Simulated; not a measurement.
Computed results, one entry a study.

```cif
data_gese
_symmetry_space_group_name_H-M 'P 1'
_symmetry_Int_Tables_number 1
_cell_length_a 4.2538
_cell_length_b 3.9484
_cell_length_c 26.4462
_cell_angle_alpha 90.000
_cell_angle_beta 90.000
_cell_angle_gamma 90.000
_cell_volume 444.18
loop_
_atom_site_label
_atom_site_type_symbol
_atom_site_fract_x
_atom_site_fract_y
_atom_site_fract_z
_atom_site_occupancy
Ge1 Ge 0.04577 0.00000 0.34383 1
Se2 Se 0.45548 0.50000 0.34031 1
Se3 Se 0.95843 0.00000 0.44017 1
Ge4 Ge 0.54032 0.50000 0.43739 1
Ge5 Ge 0.04032 0.00000 0.56261 1
Se6 Se 0.45843 0.50000 0.55983 1
Se7 Se 0.95548 0.00000 0.65969 1
Ge8 Ge 0.54577 0.50000 0.65617 1
_calc_subject 'Puckered GeSe bilayer (AA) in a perpendicular field'
_calc_method 'plane-wave DFT, PBE-D3(BJ), built-in PAW (and 1 further level or step)'
_calc_program 'unnamed code'
_calc_settings_of_one_run 'cutoff 420 eV, 10×12×1 k-mesh, Fermi-Dirac occupations, smearing width 0.02585 eV, 2 layers, stack puckered GeSe bilayer (AA), PAW set soft 2'
_calc_cost '12 runs, 58 min in all on 4 threads of Intel Xeon at 2.50GHz (Skylake/Cascade Lake), shared host (the runs of this entry)'
_calc_notes 'The program’s warnings: dispersion switch in reach and xc potential rough in thin density. Semilocal functionals give gaps that are too small, and excitons are not included. Spin-orbit coupling is left out.'
_calc_gap_without_field '0.967 eV'
_calc_ionisation_energy_upper_face '4.58 eV'
_calc_electron_affinity_upper_face '3.61 eV'
_calc_equivalent_conductor_thickness_atoms_held '10.6 Å'
```

[Logs are printed without paths, hosts, clocks, repeated set-up lines and the standing remarks that a program may print on its own settings, such as how far it seeks lower states.]

[Hosts, paths, dates, database ids (printed as entryN), source tags and the programs' standing remarks are cut or masked in the printed files.]

[Maps of the electrostatic potential energy from the program leave out the sawtooth potential of an applied field or a dipole correction, so their vacuum need not be flat; planar profiles and work functions include it.]
